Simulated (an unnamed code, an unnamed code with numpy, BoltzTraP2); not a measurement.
**Strain and the band edges of LiLuS2 (invented, CuAu-ordered zincblende type)**

Wanted: volume and shear deformation potentials of LiLuS2 (invented, CuAu-ordered zincblende type), with elastic constants from the same runs. The cell was relaxed beforehand at this level; its volume lies 18.1 % under that of the starting entry.

Main program and level: unnamed code; DFT PBEsol, scalar-relativistic, plane waves, PAW.

This is a report of a sequence of runs, with most program output left out.

## Step 1: The starting structure

It takes space group P-4m2 (No. 115, tetragonal). The conventional cell has a = 4.158 Å, b = 4.158 Å, c = 5.472 Å, α = 90.00°, β = 90.00°, γ = 90.00°. Nearest to Li lie 4 S at 2.45 Å. Nearest to Lu lie 4 S at 2.53 Å. Nearest to S lie 2 Li at 2.45 Å and 2 Lu at 2.53 Å. Farther neighbours and most contacts between anions are not listed.

## Step 2: Tight relaxation

The runs that follow take small differences, which need a base closer to rest than an ordinary relaxation gives.

File input.yaml:

```yaml
crystal:
  lattice:
    - [4.1579534622, 0.0, 0.0]
    - [0.0, 4.1579534622, 0.0]
    - [0.0, 0.0, 5.4721354679]
  atoms:
    - { symbol: Li, position: [0.0, 0.0, 0.0] }
    - { symbol: Lu, position: [0.5, 0.5, 0.5] }
    - { symbol: S, position: [0.0, 0.5, 0.2370356664] }
    - { symbol: S, position: [0.5, 0.0, 0.7629643336] }
kpoints:
  mp_grid: { grid: [6, 6, 4] }
hamiltonian:
  xc: pbesol
scf:
  occupations: { method: fixed }
output:
  forces: true
  stress: true
  eigenvalues: true
relax:
  adjacent_minimum: "off"
  f_tol: 0.001
  max_steps: 60
  cell: { stress_tol: 0.01 }
```

Command:

```console
$ dft run input.yaml --threads 2 --pin off --max-ram 5120MiB --backend cpu --events-out ev --progress --plain --runs-dir out
```

Wall time 15 s (2 threads of Arm Neoverse V2, shared host); peak memory 0.38 GiB.

Little changed from the start: no atom moved by 0.005 Å and no cell edge by 0.1 %.

A gap read on the k-mesh alone can miss the band edges.

This step gave:

* free energy: -16590.7415 eV
* pressure: 9.54e-4 GPa
* energy per atom: -4147.6854 eV
* volume per atom: 23.65 Å³
* VBM k: 0, -0.5, -0.5
* CBM k: -0.5, -0.5, 0
* gap on the ground-state mesh: 3.174 eV
* direct gap on the ground-state mesh: 3.520 eV

## Step 3: Effective masses

Central differences along 13 directions give the curvature at each extremum. Two step lengths are used, which the caption names.

File input.yaml:

```yaml
crystal:
  lattice:
    - [4.1582338794, 0.0, 0.0]
    - [0.0, 4.1582338794, 0.0]
    - [0.0, 0.0, 5.4717907315]
  atoms:
    - { symbol: Li, position: [0.0, 0.0, 0.0] }
    - { symbol: Lu, position: [0.5, 0.5, 0.5] }
    - { symbol: S, position: [0.0, 0.5, 0.2371314597] }
    - { symbol: S, position: [0.5, 0.0, 0.7628685403] }
kpoints:
  mp_grid: { grid: [6, 6, 4] }
hamiltonian:
  xc: pbesol
scf:
  occupations: { method: gaussian, width: 0.01 }
  n_extra_bands: 10
output:
  eigenvalues: true
  eigenstates:
    kpoints:
      - [0.392857143, -0.5, 0.0]
      - [0.398151571, -0.5, 0.0]
      - [0.392857143, -0.494705572, 0.0]
      - [0.392857143, -0.5, 0.0069669]
      - [0.396600869, -0.496256274, 0.0]
      - [0.396600869, -0.503743726, 0.0]
      - [0.396600869, -0.5, 0.004926342]
      - [0.396600869, -0.5, -0.004926342]
      [... 204 more points cut here ...]
checkpoint:
  read: start.run
  write: ck
  compress: false
  write_wavefunctions: false
  write_every: 100000
```

Elapsed: 23 s, on 2 threads; peak memory 0.53 GiB; 46 s of CPU time.

This step gave:

```yaml
free_energy: -16590.7416 eV
gap: 3.140 eV
least_direct_gap_at_the_extrema: 3.501 eV
```

Principal masses from central differences at 0.008 and 0.03 1/Å; none where several bands meet, where no mass tensor could be fitted or where the gap at the point is too small for a parabola. Band extrema:

```csv
band,point,k1,k2,k3,valleys in the zone,degeneracy,E - E_VBM (eV),direct gap there (eV),m1 (m_e),m2 (m_e),m3 (m_e),DOS mass of one valley (m_e),conductivity mass (m_e),non-parabolicity (1/eV)
conduction,"(0.39,-0.5,0)",0.3929,-0.5,0,4,1,3.14,3.501,0.767,0.884,1.18,0.927,0.913,-
conduction,Γ-Z 0.25,0,0,0.1249,2,1,3.528,3.809,0.501,0.501,0.611,0.535,0.533,-
valence,R,0,-0.5,-0.5,2,1,0,4.638,1.02,1.17,2.17,1.37,1.31,-
valence,Z,0,0,-0.5,1,2,-0.0132,3.97,-,-,-,-,-,-
```

The refined gap is 3.140 eV, 33 meV under the value on the ground-state mesh, which misses an extremum. Spin–orbit coupling is left out, and with these heavy atoms it can move the edges and change the masses.

## Step 4: Strained cell: uniform, +0.5 %

Uniform scaling of the cell gives the volume potentials and the stiffness against it.

The cell differs from the one that the last finished run ended in (a 4.158 → 4.179 Å, b 4.158 → 4.179 Å, c 5.472 → 5.499 Å).

File input.yaml:

```yaml
crystal:
  lattice:
    - [4.1790250488, 0.0, 0.0]
    - [0.0, 4.1790250488, 0.0]
    - [0.0, 0.0, 5.4991496852]
  atoms:
    - { symbol: Li, position: [0.0, 0.0, 0.0] }
    - { symbol: Lu, position: [0.5, 0.5, 0.5] }
    - { symbol: S, position: [0.0, 0.5, 0.2371314597] }
    - { symbol: S, position: [0.5, 0.0, 0.7628685403] }
kpoints:
  mp_grid: { grid: [4, 4, 4] }
hamiltonian:
  xc: pbesol
scf:
  occupations: { method: gaussian, width: 0.01 }
  n_extra_bands: 7
output:
  forces: true
  stress: true
  eigenvalues: true
  eigenstates:
    kpoints:
      - [-0.392857143, 0.5, 0.0]
      - [0.5, -0.392857143, 0.0]
      - [0.0, 0.0, -0.12487328]
      - [0.0, 0.5, 0.5]
      - [0.5, 0.0, 0.5]
  write_potential: true
  volumetric_format: npy
relax:
  adjacent_minimum: "off"
  f_tol: 0.002
  max_steps: 30
```

It took 10 s on 2 threads; peak memory 0.36 GiB.

Step by step:

```csv
step,energy less that of the first step (eV),largest force component (eV/Å)
1,0.0000,0.0904
2,-0.0008,0.0369
3,-0.0010,0.0002
4,-0.0010,0.0002
```

The run keeps the 8 symmetry operations that it works with, so distortions that break them were not tested.

The atoms that moved most (Å):

```csv
atom,dx,dy,dz,length
S4,0.000,0.000,-0.011,0.011
S3,0.000,0.000,0.011,0.011
```

Final coordinates:

```xyz
4
Lattice="4.1790 0.0000 0.0000 0.0000 4.1790 0.0000 0.0000 0.0000 5.4991" Properties=species:S:1:pos:R:3 pbc="T T T"
Li    0.0000    0.0000    0.0000
Lu    2.0895    2.0895    2.7496
S     0.0000    2.0895    1.3153
S     2.0895    0.0000    4.1838
```

From the run's Fermi level; bands 1 to 20 are filled. Levels at the listed points:

```csv
k1,k2,k3,band 18 (eV),band 19 (eV),band 20 (eV),band 21 (eV),band 22 (eV),band 23 (eV)
-0.3929,0.5,0,-2.199,-2.082,-1.937,1.559,1.729,3.253
0.5,-0.3929,0,-2.199,-2.082,-1.937,1.559,1.729,3.253
0,0,-0.1249,-2.279,-1.855,-1.855,1.952,2.556,2.963
0,0.5,0.5,-2.312,-1.917,-1.582,3.056,3.289,3.521
0.5,0,0.5,-2.312,-1.917,-1.582,3.056,3.289,3.521
```

The pressure is -0.57 GPa.

From the first step to the last the energy fell by 0.001 eV, and the largest move was 0.011 Å (S4 and 1 other atom alike).

## Step 5: Strained cell: uniform, -0.5 %

The same strain reversed: the difference of the two runs gives the linear term.

The cell differs from the one that the last finished run ended in (a 4.179 → 4.137 Å, b 4.179 → 4.137 Å, c 5.499 → 5.444 Å).

Changes to input.yaml since step 4:

```diff
@@ -2,5 +2,5 @@
   lattice:
-    - [4.1790250488, 0.0, 0.0]
-    - [0.0, 4.1790250488, 0.0]
-    - [0.0, 0.0, 5.4991496852]
+    - [4.13744271, 0.0, 0.0]
+    - [0.0, 4.13744271, 0.0]
+    - [0.0, 0.0, 5.4444317779]
   atoms:
```

Run time: 9.2 s. Hardware: 2 threads; peak memory 0.36 GiB; 18 s of CPU time.

Step by step:

```csv
step,energy less that of the first step (eV),largest force component (eV/Å)
1,0.0000,0.0966
2,-0.0010,0.0321
3,-0.0011,0.0000
4,-0.0011,0.0001
```

Forces are held to the 8 operations that the run works with; a distortion that breaks them can't arise in this run.

The atoms that moved most (Å):

```csv
atom,dx,dy,dz,length
S3,0.000,0.000,-0.011,0.011
S4,0.000,0.000,0.011,0.011
```

The relaxed structure:

```xyz
4
Lattice="4.1374 0.0000 0.0000 0.0000 4.1374 0.0000 0.0000 0.0000 5.4444" Properties=species:S:1:pos:R:3 pbc="T T T"
Li    0.0000    0.0000    0.0000
Lu    2.0687    2.0687    2.7222
S     0.0000    2.0687    1.2797
S     2.0687    0.0000    4.1647
```

From the run's Fermi level; bands 1 to 20 are filled. Levels at the listed points:

```csv
k1,k2,k3,band 18 (eV),band 19 (eV),band 20 (eV),band 21 (eV),band 22 (eV),band 23 (eV)
-0.3929,0.5,0,-2.263,-2.056,-1.957,1.547,1.741,3.218
0.5,-0.3929,0,-2.263,-2.056,-1.957,1.547,1.741,3.218
0,0,-0.1249,-2.283,-1.88,-1.88,1.923,2.601,2.947
0,0.5,0.5,-2.302,-1.946,-1.592,3.045,3.355,3.546
0.5,0,0.5,-2.302,-1.946,-1.592,3.045,3.355,3.546
```

The pressure is 0.62 GPa.

## Step 6: Strained cell: along x, +0.5 %

A stretch along x gives the potentials and stresses for that axis.

The cell differs from the one that the last finished run ended in (a 4.137 → 4.179 Å, b 4.137 → 4.158 Å, c 5.444 → 5.472 Å).

Changes to input.yaml since step 5:

```diff
@@ -2,5 +2,5 @@
   lattice:
-    - [4.13744271, 0.0, 0.0]
-    - [0.0, 4.13744271, 0.0]
-    - [0.0, 0.0, 5.4444317779]
+    - [4.1790250488, 0.0, 0.0]
+    - [0.0, 4.1582338794, 0.0]
+    - [0.0, 0.0, 5.4717907315]
   atoms:
```

The job ended after 16 s (2 threads; peak memory 0.37 GiB; 32 s of CPU time).

The steps of the relaxation:

```csv
step,energy less that of the first step (eV),largest force component (eV/Å)
1,0.0000,0.0691
2,-0.0002,0.0332
3,-0.0003,0.0032
4,-0.0003,0.0016
```

Forces are held to the 4 operations that the run works with; a distortion that breaks them can't arise in this run.

Final coordinates:

```cif
data_structure
_symmetry_space_group_name_H-M 'P 1'
_symmetry_Int_Tables_number 1
_cell_length_a 4.1790
_cell_length_b 4.1582
_cell_length_c 5.4718
_cell_angle_alpha 90.000
_cell_angle_beta 90.000
_cell_angle_gamma 90.000
_cell_volume 95.09
loop_
_atom_site_label
_atom_site_type_symbol
_atom_site_fract_x
_atom_site_fract_y
_atom_site_fract_z
_atom_site_occupancy
Li1 Li 0.00000 0.00000 0.99955 1
Lu2 Lu 0.50000 0.50000 0.49935 1
S3 S 0.00000 0.50000 0.23828 1
S4 S 0.50000 0.00000 0.76283 1
```

From the run's Fermi level; bands 1 to 20 are filled. Levels at the listed points:

```csv
k1,k2,k3,band 18 (eV),band 19 (eV),band 20 (eV),band 21 (eV),band 22 (eV),band 23 (eV)
-0.3929,0.5,0,-2.23,-2.074,-1.947,1.552,1.724,3.241
0.5,-0.3929,0,-2.215,-2.085,-1.944,1.544,1.725,3.243
0,0,-0.1249,-2.284,-1.887,-1.857,1.937,2.561,2.957
0,0.5,0.5,-2.313,-1.948,-1.593,3.017,3.334,3.524
0.5,0,0.5,-2.313,-1.926,-1.576,3.067,3.271,3.521
```

## Step 7: Strained cell: along x, -0.5 %

The opposite sign, so that central differences cancel the even orders.

The cell differs from the one that the last finished run ended in (a 4.179 → 4.137 Å).

Changes to input.yaml since step 6:

```diff
@@ -2,3 +2,3 @@
   lattice:
-    - [4.1790250488, 0.0, 0.0]
+    - [4.13744271, 0.0, 0.0]
     - [0.0, 4.1582338794, 0.0]
```

It took 15 s on 2 threads; peak memory 0.37 GiB.

Relaxation path:

```csv
step,energy less that of the first step (eV),largest force component (eV/Å)
1,0.0000,0.0720
2,-0.0003,0.0313
3,-0.0004,0.0034
4,-0.0004,0.0014
```

Forces are held to the 4 operations that the run works with; a distortion that breaks them can't arise in this run.

The relaxed structure:

```cif
data_structure
_symmetry_space_group_name_H-M 'P 1'
_symmetry_Int_Tables_number 1
_cell_length_a 4.1374
_cell_length_b 4.1582
_cell_length_c 5.4718
_cell_angle_alpha 90.000
_cell_angle_beta 90.000
_cell_angle_gamma 90.000
_cell_volume 94.14
loop_
_atom_site_label
_atom_site_type_symbol
_atom_site_fract_x
_atom_site_fract_y
_atom_site_fract_z
_atom_site_occupancy
Li1 Li 0.00000 0.00000 0.00048 1
Lu2 Lu 0.50000 0.50000 0.50064 1
S3 S 0.00000 0.50000 0.23594 1
S4 S 0.50000 0.00000 0.76294 1
```

From the run's Fermi level; bands 1 to 20 are filled. Levels at the listed points:

```csv
k1,k2,k3,band 18 (eV),band 19 (eV),band 20 (eV),band 21 (eV),band 22 (eV),band 23 (eV)
-0.3929,0.5,0,-2.24,-2.076,-1.957,1.545,1.735,3.221
0.5,-0.3929,0,-2.256,-2.066,-1.96,1.552,1.735,3.219
0,0,-0.1249,-2.289,-1.887,-1.857,1.933,2.58,2.944
0,0.5,0.5,-2.311,-1.923,-1.59,3.076,3.3,3.533
0.5,0,0.5,-2.312,-1.947,-1.608,3.025,3.366,3.537
```

## Step 8: Strained cell: along z, +0.5 %

A stretch along z gives the potentials and stresses for that axis.

The cell differs from the one that the last finished run ended in (a 4.137 → 4.158 Å, c 5.472 → 5.499 Å).

Changes to input.yaml since step 7:

```diff
@@ -2,5 +2,5 @@
   lattice:
-    - [4.13744271, 0.0, 0.0]
+    - [4.1582338794, 0.0, 0.0]
     - [0.0, 4.1582338794, 0.0]
-    - [0.0, 0.0, 5.4717907315]
+    - [0.0, 0.0, 5.4991496852]
   atoms:
```

It took 8.1 s on 2 threads; peak memory 0.36 GiB; 16 s of CPU time.

From the run's Fermi level; bands 1 to 20 are filled. Levels at the listed points:

```csv
k1,k2,k3,band 18 (eV),band 19 (eV),band 20 (eV),band 21 (eV),band 22 (eV),band 23 (eV)
-0.3929,0.5,0,-2.223,-2.074,-1.95,1.561,1.74,3.232
0.5,-0.3929,0,-2.223,-2.074,-1.95,1.561,1.74,3.232
0,0,-0.1249,-2.283,-1.853,-1.853,1.952,2.572,2.95
0,0.5,0.5,-2.309,-1.914,-1.595,3.065,3.321,3.535
0.5,0,0.5,-2.309,-1.914,-1.595,3.065,3.321,3.535
```

## Step 9: Strained cell: along z, -0.5 %

The cell differs from the one that the last finished run ended in (c 5.499 → 5.444 Å).

Changes to input.yaml since step 8:

```diff
@@ -4,3 +4,3 @@
     - [0.0, 4.1582338794, 0.0]
-    - [0.0, 0.0, 5.4991496852]
+    - [0.0, 0.0, 5.4444317779]
   atoms:
```

It took 9 s on 2 threads; peak memory 0.36 GiB; 17 s of CPU time.

From the run's Fermi level; bands 1 to 20 are filled. Levels at the listed points:

```csv
k1,k2,k3,band 18 (eV),band 19 (eV),band 20 (eV),band 21 (eV),band 22 (eV),band 23 (eV)
-0.3929,0.5,0,-2.24,-2.069,-1.946,1.544,1.728,3.239
0.5,-0.3929,0,-2.24,-2.069,-1.946,1.544,1.728,3.239
0,0,-0.1249,-2.281,-1.883,-1.883,1.927,2.577,2.958
0,0.5,0.5,-2.307,-1.95,-1.58,3.035,3.323,3.531
0.5,0,0.5,-2.307,-1.95,-1.58,3.035,3.323,3.531
```

## Step 10: Deformation potentials

Levels of different cells share no zero. Differences between bands need none; single edges are taken against the potential at the nuclei and a deep semicore band.

This step: DFT PBEsol, scalar-relativistic, plane waves, PAW (unnamed code with numpy post-processing).

This step gave:

* modulus for uniform scaling (Voigt): 39.7 GPa
* conduction volume potential: 2.298 eV, from the deepest semicore band
* valence volume potential: 2.244 eV, from the deepest semicore band
* longitudinal constants: 63.2, 63.2, 31.7 GPa, along x, y and z of the run's Cartesian frame, ions relaxed
* effective acoustic potentials: 2.28, 3.32 eV, electrons and holes, as the scattering model takes them: the volume part, with a shear part where a uniaxial potential or b and d were obtained; below cubic symmetry the r.m.s. over the strain directions that were run, each counted once
* bulk modulus: 31.3 GPa
* volume deformation potential of the gap: 0.054 eV, dE_gap/dlnV
* pressure coefficient of the gap: -130.1 meV/GPa

Central differences at +-0.005; hydro per unit volume strain; mean over a degenerate set; potential at the nuclei: smooth potential under a Gaussian of 0.2 Å, mean over atoms; neither reference gives absolute potentials. Deformation, by row:

```csv
strain,band,point,kx (Å⁻¹),ky (Å⁻¹),kz (Å⁻¹),"dE/d(strain), from the electrostatic potential at the nuclei (eV)",the same from the deepest semicore band (eV),lowest branch less the mean (eV),highest branch less the mean (eV)
hydro,conduction,"(0.39,-0.5,0)",-0.594,-0.756,0,1.785,2.298,-,-
hydro,conduction,Γ-Z 0.25,0,0,-0.143,2.36,2.873,-,-
hydro,valence,R,0,-0.756,-0.574,1.731,2.244,-,-
xx,conduction,"(0.39,-0.5,0)",-0.594,-0.756,0,2.506,3.351,-,-
xx,conduction,"(0.39,-0.5,0)",-0.756,-0.594,0,0.985,1.83,-,-
xx,conduction,Γ-Z 0.25,0,0,-0.143,2.205,3.05,-,-
xx,valence,R,0,-0.756,-0.574,1.547,2.392,-,-
xx,valence,R,-0.756,0,-0.574,5,5.845,-,-
zz,conduction,"(0.39,-0.5,0)",-0.594,-0.756,0,1.893,1.767,-,-
zz,conduction,Γ-Z 0.25,0,0,-0.143,2.681,2.555,-,-
zz,valence,R,0,-0.756,-0.574,-1.336,-1.462,-,-
```

One per cent more volume, by uniform scaling, moves the gap of 3.14 eV by +1 meV.

## Step 11: What came out

```json
{
 "modulus for uniform scaling (Voigt)": "39.7 GPa",
 "conduction volume potential": "2.298 eV, from the deepest semicore band",
 "valence volume potential": "2.244 eV, from the deepest semicore band",
 "longitudinal constants": "63.2, 63.2, 31.7 GPa, along x, y and z of the run's Cartesian frame, ions relaxed",
 "effective acoustic potentials": "2.28, 3.32 eV, electrons and holes, as the scattering model takes them: the volume part, with a shear part where a uniaxial potential or b and d were obtained; below cubic symmetry the r.m.s. over the strain directions that were run, each counted once",
 "bulk modulus": "31.3 GPa",
 "volume deformation potential of the gap": "0.054 eV, dE_gap/dlnV",
 "pressure coefficient of the gap": "-130.1 meV/GPa"
}
```

The gap changes by 0.05 eV per unit of uniform volume strain, and by -130 meV per GPa of hydrostatic pressure. The gap hardly moves with uniform scaling of the cell. Pressure strains the axes unevenly, the soft one most, so the pressure coefficient follows from the strain along each axis and is not the volume potential over the bulk modulus. Differences between bands need no reference. Shifts of a single edge depend on the reference, and neither one used here is absolute. Spin–orbit coupling is left out, which can shift and split bands of the heavier elements. The structure was built on a prototype and is not known to exist; its stability against other structures was not tested. Below cubic symmetry pressure strains the axes unequally, so the pressure coefficient is built from the potentials along the axes and differs from −a/B.

[Launcher and loader lines and one remark on files are left out of these logs.]

[Logs are printed without paths, hosts, clocks, repeated set-up lines and the standing remarks that a program may print on its own settings, such as how far it seeks lower states.]

[Hosts, paths, dates, database ids (printed as entryN), source tags and the programs' standing remarks are cut or masked in the printed files.]
